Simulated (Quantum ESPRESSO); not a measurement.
# Effective band structure of ZnCd7S8 (Cd on 88 % of the Zn sites, one arrangement), part 2 of 5

Aim: the bands of ZnCd7S8 (Cd on 88 % of the Zn sites, one arrangement) unfolded onto the small cell's zone, to see what the second element does to them. Spin–orbit coupling is left out of the bands unless a step names it.

Quantum ESPRESSO 7.5; DFT, LDA, plane waves, ultrasoft GBRV pseudopotentials, scalar-relativistic.

So far, gap on the k-mesh (eV): step 2 (relaxation) 0.901.

The structure was built from a prototype and need not be the compound's stable phase.

## Step 3: Self-consistent run

The self-consistent run comes first.

scf.in

```
&control
  calculation = 'scf'
  prefix = 'pes'
  outdir = './tmp'
  pseudo_dir = './pp'
  tprnfor = .true.
  tstress = .true.
/
&system
  ibrav = 0
  nat = 16
  ntyp = 3
  ecutwfc = 40.0
  ecutrho = 200.0
  occupations = 'smearing'
  nbnd = 96
  smearing = 'fd'
  degauss = 0.00147
/
&electrons
  conv_thr = 9.6e-08
  mixing_beta = 0.5
  electron_maxstep = 120
/
ATOMIC_SPECIES
Cd 112.4140 cd_lda_v1.uspp.F.UPF
Zn 65.3800 zn_lda_v1.uspp.F.UPF
S 32.0600 s_lda_v1.4.uspp.F.UPF
CELL_PARAMETERS angstrom
 0.000000000 5.777376820 5.777376820
 5.777376820 0.000000000 5.777376820
 5.777376820 5.777376820 0.000000000
ATOMIC_POSITIONS crystal
Cd 0.001235220 -0.001235220 0.001235220
Cd 0.001235220 -0.001235220 0.498764780
Zn 0.000000000 0.500000000 -0.000000000
Cd 0.001235220 0.501235220 0.498764780
Cd 0.498764780 -0.001235220 0.001235220
Cd 0.500000000 -0.000000000 0.500000000
Cd 0.498764780 0.501235220 0.001235220
Cd 0.498764780 0.501235220 0.498764780
S 0.118542140 0.144373580 0.118542140
S 0.125211490 0.124929500 0.624929500
S 0.118542140 0.618542140 0.118542140
S 0.118542140 0.618542140 0.644373580
S 0.624929500 0.124929500 0.125211490
S 0.624929500 0.124929500 0.624929500
S 0.644373580 0.618542140 0.118542140
S 0.624929500 0.625211490 0.624929500
K_POINTS automatic
4 4 4 0 0 0
```

On the command line:

```console
$ OMP_NUM_THREADS=1 mpirun -n 8 pw.x -nk 8 -in scf.in > scf.out
```

The program printed:

```text
[banner, memory and clock lines left out]
Program PWSCF v.7.5 starts

          URL

     Message from routine setup:
     using ibrav=0 with symmetry is DISCOURAGED, use correct ibrav instead

     G-vector sticks info

     bravais-lattice index     =            0
     lattice parameter (alat)  =      15.4399  a.u.
     unit-cell volume          =    2602.6674 (a.u.)^3
     number of atoms/cell      =           16
     number of atomic types    =            3
     number of electrons       =       152.00
     number of Kohn-Sham states=           96
     kinetic-energy cutoff     =      40.0000  Ry
     charge density cutoff     =     200.0000  Ry
     scf convergence threshold =      9.6E-08
     mixing beta               =       0.5000
     number of iterations used =            8  plain     mixing
     Exchange-correlation=  SLA  PZ   NOGX NOGC
                           (   1   1   0   0   0   0   0)

     celldm(1)=  15.439903  celldm(2)=   0.000000  celldm(3)=   0.000000
     celldm(4)=   0.000000  celldm(5)=   0.000000  celldm(6)=   0.000000

     crystal axes: (cart. coord. in units of alat)
               a(1) = (   0.000000   0.707107   0.707107 )
               a(2) = (   0.707107   0.000000   0.707107 )
               a(3) = (   0.707107   0.707107   0.000000 )

     reciprocal axes: (cart. coord. in units 2 pi/alat)
               b(1) = ( -0.707107  0.707107  0.707107 )
               b(2) = (  0.707107 -0.707107  0.707107 )
               b(3) = (  0.707107  0.707107 -0.707107 )

     PseudoPot. # 1 for Cd read from file:
     ./pp/cd_lda_v1.uspp.F.UPF
     Pseudo is Ultrasoft + core correction, Zval = 12.0
     Generated by new atomic code, or converted to UPF format
     Using radial grid of  889 points,  6 beta functions with:
                l(1) =   0
                l(2) =   0
                l(3) =   1
                l(4) =   1
                l(5) =   2
                l(6) =   2
     Q(r) pseudized with  6 coefficients,  rinner =    1.000   1.000   1.000
                                                       1.000   1.000

     PseudoPot. # 2 for Zn read from file:
     ./pp/zn_lda_v1.uspp.F.UPF
     Pseudo is Ultrasoft, Zval = 20.0
     Generated by new atomic code, or converted to UPF format
     Using radial grid of  943 points,  6 beta functions with:
                l(1) =   0
                l(2) =   0
                l(3) =   1
                l(4) =   1
                l(5) =   2
                l(6) =   2
     Q(r) pseudized with  8 coefficients,  rinner =    1.100   1.100   1.100
                                                       1.100   1.100

     PseudoPot. # 3 for S  read from file:
     ./pp/s_lda_v1.4.uspp.F.UPF
     Pseudo is Ultrasoft + core correction, Zval =  6.0
     Generated by new atomic code, or converted to UPF format
     Using radial grid of  907 points,  6 beta functions with:
                l(1) =   0
                l(2) =   0
                l(3) =   1
                l(4) =   1
                l(5) =   2
                l(6) =   2
     Q(r) pseudized with  8 coefficients,  rinner =    1.300   1.300   1.300
                                                       1.300   1.300

     atomic species   valence    mass     pseudopotential
     Cd               12.00   112.41400     Cd( 1.00)
     Zn               20.00    65.38000     Zn( 1.00)
     S                 6.00    32.06000     S ( 1.00)

     24 Sym. Ops. (no inversion) found (20 have fractional translation)

   Cartesian axes

     site n.     atom                  positions (alat units)
         1        Cd     tau(   1) = (  -0.0000000   0.0017469  -0.0000000  )
         2        Cd     tau(   2) = (   0.3518065   0.3535534  -0.0000000  )
         3        Zn     tau(   3) = (   0.3535534   0.0000000   0.3535534  )
         4        Cd     tau(   4) = (   0.7071068   0.3535534   0.3553003  )
         5        Cd     tau(   5) = (  -0.0000000   0.3535534   0.3518065  )
         6        Cd     tau(   6) = (   0.3535534   0.7071068   0.3535534  )
         7        Cd     tau(   7) = (   0.3553003   0.3535534   0.7071068  )
         8        Cd     tau(   8) = (   0.7071068   0.7053599   0.7071068  )
         9        S      tau(   9) = (   0.1859095   0.1676439   0.1859095  )
        10        S      tau(  10) = (   0.5302304   0.5304298   0.1768764  )
        11        S      tau(  11) = (   0.5211973   0.1676439   0.5211973  )
        12        S      tau(  12) = (   0.8930163   0.5394629   0.5211973  )
        13        S      tau(  13) = (   0.1768764   0.5304298   0.5302304  )
        14        S      tau(  14) = (   0.5302304   0.8837838   0.5302304  )
        15        S      tau(  15) = (   0.5211973   0.5394629   0.8930163  )
        16        S      tau(  16) = (   0.8839832   0.8837838   0.8839832  )

     number of k points=     8  Fermi-Dirac smearing, width (Ry)=  0.0015
                       cart. coord. in units 2pi/alat
        k(    1) = (   0.0000000   0.0000000   0.0000000), wk =   0.0312500
        k(    2) = (   0.1767767   0.1767767  -0.1767767), wk =   0.2500000
        k(    3) = (  -0.3535534  -0.3535534   0.3535534), wk =   0.1250000
        k(    4) = (   0.3535534   0.0000000   0.0000000), wk =   0.1875000
        k(    5) = (  -0.1767767  -0.5303301   0.5303301), wk =   0.7500000
        k(    6) = (   0.0000000  -0.3535534   0.3535534), wk =   0.3750000
        k(    7) = (  -0.7071068   0.0000000   0.0000000), wk =   0.0937500
        k(    8) = (  -0.7071068   0.3535534   0.0000000), wk =   0.1875000

     Dense  grid:   124389 G-vectors     FFT dimensions: (  72,  72,  72)

     Smooth grid:    89115 G-vectors     FFT dimensions: (  64,  64,  64)

     Check: negative core charge=   -0.000001

     Initial potential from superposition of free atoms

     starting charge     148.4994, renormalised to     152.0000

     negative rho (up, down):  1.568E-01 0.000E+00
     Starting wfcs are  108 randomized atomic wfcs

     per-process dynamical memory:   141.3 Mb

     Self-consistent Calculation

     iteration #  1     ecut=    40.00 Ry     beta= 0.50
     Davidson diagonalization with overlap
     ethr =  1.00E-02,  avg # of iterations =  4.0

     negative rho (up, down):  1.553E-01 0.000E+00

     total energy              =   -1388.42857481 Ry
     estimated scf accuracy    <      97.10234452 Ry

     iteration #  2     ecut=    40.00 Ry     beta= 0.50
     Davidson diagonalization with overlap
     ethr =  1.00E-02,  avg # of iterations =  5.9

     negative rho (up, down):  1.527E-01 0.000E+00

[...]
Davidson diagonalization with overlap
     ethr =  1.13E-03,  avg # of iterations =  1.4

     negative rho (up, down):  1.570E-01 0.000E+00

     total energy              =   -1456.40004770 Ry
     estimated scf accuracy    <       1.07753417 Ry

     iteration #  8     ecut=    40.00 Ry     beta= 0.50
     Davidson diagonalization with overlap
     ethr =  7.09E-04,  avg # of iterations =  2.0

     negative rho (up, down):  1.575E-01 0.000E+00

     total energy              =   -1456.22377906 Ry
     estimated scf accuracy    <       0.41252706 Ry

     iteration #  9     ecut=    40.00 Ry     beta= 0.50
     Davidson diagonalization with overlap
     ethr =  2.71E-04,  avg # of iterations =  8.9

     negative rho (up, down):  1.575E-01 0.000E+00

     total energy              =   -1456.31558905 Ry
     estimated scf accuracy    <       0.01730203 Ry

     iteration # 10     ecut=    40.00 Ry     beta= 0.50
     Davidson diagonalization with overlap
     ethr =  1.14E-05,  avg # of iterations = 12.0

     negative rho (up, down):  1.578E-01 0.000E+00

     total energy              =   -1456.31454170 Ry
     estimated scf accuracy    <       0.00598293 Ry

     iteration # 11     ecut=    40.00 Ry     beta= 0.50
     Davidson diagonalization with overlap
     ethr =  3.94E-06,  avg # of iterations =  7.9

     negative rho (up, down):  1.578E-01 0.000E+00

     total energy              =   -1456.31543899 Ry
     estimated scf accuracy    <       0.00025412 Ry

     iteration # 12     ecut=    40.00 Ry     beta= 0.50
     Davidson diagonalization with overlap
     ethr =  1.67E-07,  avg # of iterations =  8.4

     negative rho (up, down):  1.579E-01 0.000E+00

     total energy              =   -1456.31562582 Ry
     estimated scf accuracy    <       0.00011998 Ry

     iteration # 13     ecut=    40.00 Ry     beta= 0.50
     Davidson diagonalization with overlap
     ethr =  7.89E-08,  avg # of iterations =  2.0

     negative rho (up, down):  1.580E-01 0.000E+00

     total energy              =   -1456.31563265 Ry
     estimated scf accuracy    <       0.00002162 Ry

     iteration # 14     ecut=    40.00 Ry     beta= 0.50
     Davidson diagonalization with overlap
     ethr =  1.42E-08,  avg # of iterations =  5.9

     negative rho (up, down):  1.580E-01 0.000E+00

     total energy              =   -1456.31563797 Ry
     estimated scf accuracy    <       0.00000394 Ry

     iteration # 15     ecut=    40.00 Ry     beta= 0.50
     Davidson diagonalization with overlap
     ethr =  2.59E-09,  avg # of iterations =  5.1

     negative rho (up, down):  1.580E-01 0.000E+00

     total energy              =   -1456.31563980 Ry
     estimated scf accuracy    <       0.00000034 Ry

     iteration # 16     ecut=    40.00 Ry     beta= 0.50
     Davidson diagonalization with overlap
     ethr =  2.26E-10,  avg # of iterations =  6.9

     negative rho (up, down):  1.580E-01 0.000E+00

     End of self-consistent calculation

          k = 0.0000 0.0000 0.0000 ( 11113 PWs)   bands (ev):

  -118.6362 -73.2700 -73.2700 -73.2700  -6.9984  -6.5288  -6.4643  -6.4643
    -6.4643  -6.3137  -6.3137  -6.3137  -2.2423  -2.2423  -2.2423  -2.1348
    -2.1348  -2.1348  -2.1333  -2.1333  -2.0653  -2.0399  -2.0399  -2.0399
    -2.0083  -2.0083  -1.8868  -1.8868  -1.8868  -1.7716  -1.7716  -1.7716
    -1.7609  -1.7609  -1.7262  -1.7262  -1.7262  -1.6740  -1.6729  -1.6729
    -1.6218  -1.6218  -1.6218  -1.3827  -1.3261  -1.3261  -1.3261  -0.5335
    -0.5335  -0.5335  -0.5264  -0.5264   0.6404   0.8847   0.8847   0.8847
     1.2117   1.4391   1.4391   3.4636   3.4636   3.4636   3.5505   3.5505
     3.5505   4.6226   4.6226   4.6226   4.7226   4.7226   4.7226   4.8014
     4.8014   5.4985   5.4985   5.4985   6.3991   8.2035   8.2585   8.2585
     8.2585   8.7988   8.7988   8.7988   9.5161   9.5161   9.7639  11.7538
    11.7538  11.7538  12.1994  12.1995  12.2623  12.2623  12.2623  12.4528

          k = 0.1768 0.1768-0.1768 ( 11116 PWs)   bands (ev):

  -118.6362 -73.2700 -73.2700 -73.2700  -6.9274  -6.5693  -6.4745  -6.4455
    -6.4455  -6.3404  -6.3352  -6.3352  -2.2216  -2.2216  -2.2022  -2.1352
    -2.1352  -2.1201  -2.1201  -2.1006  -2.0872  -2.0387  -2.0387  -2.0007
    -1.9987  -1.9987  -1.9174  -1.9100  -1.9100  -1.8204  -1.7930  -1.7930
[...]
k =-0.3536-0.3536 0.3536 ( 11180 PWs)   bands (ev):

[...]
k = 0.3536 0.0000 0.0000 ( 11138 PWs)   bands (ev):

[...]
k =-0.1768-0.5303 0.5303 ( 11100 PWs)   bands (ev):

[...]
k = 0.0000-0.3536 0.3536 ( 11100 PWs)   bands (ev):

[...]
k =-0.7071 0.0000 0.0000 ( 11094 PWs)   bands (ev):

[...]
k =-0.7071 0.3536 0.0000 ( 11096 PWs)   bands (ev):

[...]
-1.7942  -1.7868  -1.7807  -1.7631  -1.7574  -1.7571  -1.7515  -1.7294
    -1.7118  -1.7089  -1.7061  -1.5421  -1.5287  -1.2456  -1.2451  -0.6478
    -0.5439  -0.5257  -0.5244  -0.5224   1.1980   1.4666   1.5017   1.5042
     2.4038   2.5267   2.6095   2.6273   2.8578   2.8871   2.9247   2.9885
     3.7952   3.8437   3.9154   4.0178   4.0549   4.0812   4.0833   4.1050
     4.6395   4.7076   4.7485   4.7740   9.0090   9.1600   9.2165   9.2344
    10.1505  10.1742  10.2008  10.2886  10.6669  10.6691  10.6886  10.7616
    10.8719  11.0077  11.1746  11.2298  11.9579  12.0949  12.2492  12.2667

     the Fermi energy is     5.9767 ev

!    total energy              =   -1456.31564010 Ry
     estimated scf accuracy    <       0.00000002 Ry
     smearing contrib. (-TS)   =      -0.00000000 Ry
     internal energy E=F+TS    =   -1456.31564010 Ry

     The total energy is F=E-TS. E is the sum of the following terms:
     one-electron contribution =    -774.67541340 Ry
     hartree contribution      =     486.38925433 Ry
     xc contribution           =    -381.68546695 Ry
     ewald contribution        =    -786.34401408 Ry

     convergence has been achieved in  16 iterations

     negative rho (up, down):  1.580E-01 0.000E+00

     Forces acting on atoms (cartesian axes, Ry/au):

     atom    1 type  1   force =     0.00000000    0.00006781   -0.00000000
     atom    2 type  1   force =    -0.00006781   -0.00000000    0.00000000
     atom    3 type  2   force =     0.00000000   -0.00000000    0.00000000
     atom    4 type  1   force =    -0.00000000    0.00000000    0.00006781
     atom    5 type  1   force =     0.00000000   -0.00000000   -0.00006781
     atom    6 type  1   force =     0.00000000    0.00000000    0.00000000
     atom    7 type  1   force =     0.00006781   -0.00000000    0.00000000
     atom    8 type  1   force =    -0.00000000   -0.00006781    0.00000000
     atom    9 type  3   force =     0.00000716   -0.00000716    0.00000716
     atom   10 type  3   force =     0.00031166   -0.00031166   -0.00031166
     atom   11 type  3   force =    -0.00000716   -0.00000716   -0.00000716
     atom   12 type  3   force =     0.00000716    0.00000716   -0.00000716
     atom   13 type  3   force =    -0.00031166   -0.00031166    0.00031166
     atom   14 type  3   force =     0.00031166    0.00031166    0.00031166
     atom   15 type  3   force =    -0.00000716    0.00000716    0.00000716
     atom   16 type  3   force =    -0.00031166    0.00031166   -0.00031166

     Total force =     0.001093     Total SCF correction =     0.000028

     Computing stress (Cartesian axis) and pressure

     negative rho (up, down):  1.580E-01 0.000E+00
          total   stress  (Ry/bohr**3)                   (kbar)     P=      -24.72
  -0.00016805  -0.00000000  -0.00000000          -24.72       -0.00       -0.00
  -0.00000000  -0.00016805  -0.00000000           -0.00      -24.72       -0.00
  -0.00000000  -0.00000000  -0.00016805           -0.00       -0.00      -24.72

     XML data file, charge density, pseudopotentials, collected wavefunctions

                                        0.00s GPU  (      87 calls)
```

The job ended after 69 s (8 MPI ranks of Arm Neoverse V1, shared host).

Numbers from this step:

| Item | Value |
| --- | --- |
| Fermi energy | 5.977 eV |
| pressure | -2.472 GPa |

At this level the gap is 0.90 eV on the k-mesh of the self-consistent run, which can miss the band edges.

[end of part 2 of 5]

[Logs are printed without paths, hosts, clocks, repeated set-up lines and the standing remarks that a program may print on its own settings, such as how far it seeks lower states.]

[Hosts, paths, dates, database ids (printed as entryN), source tags and the programs' standing remarks are cut or masked in the printed files.]

[Maps of the electrostatic potential energy from the unnamed code leave out the sawtooth potential of an applied field or a dipole correction, so their vacuum need not be flat; work functions include it.]
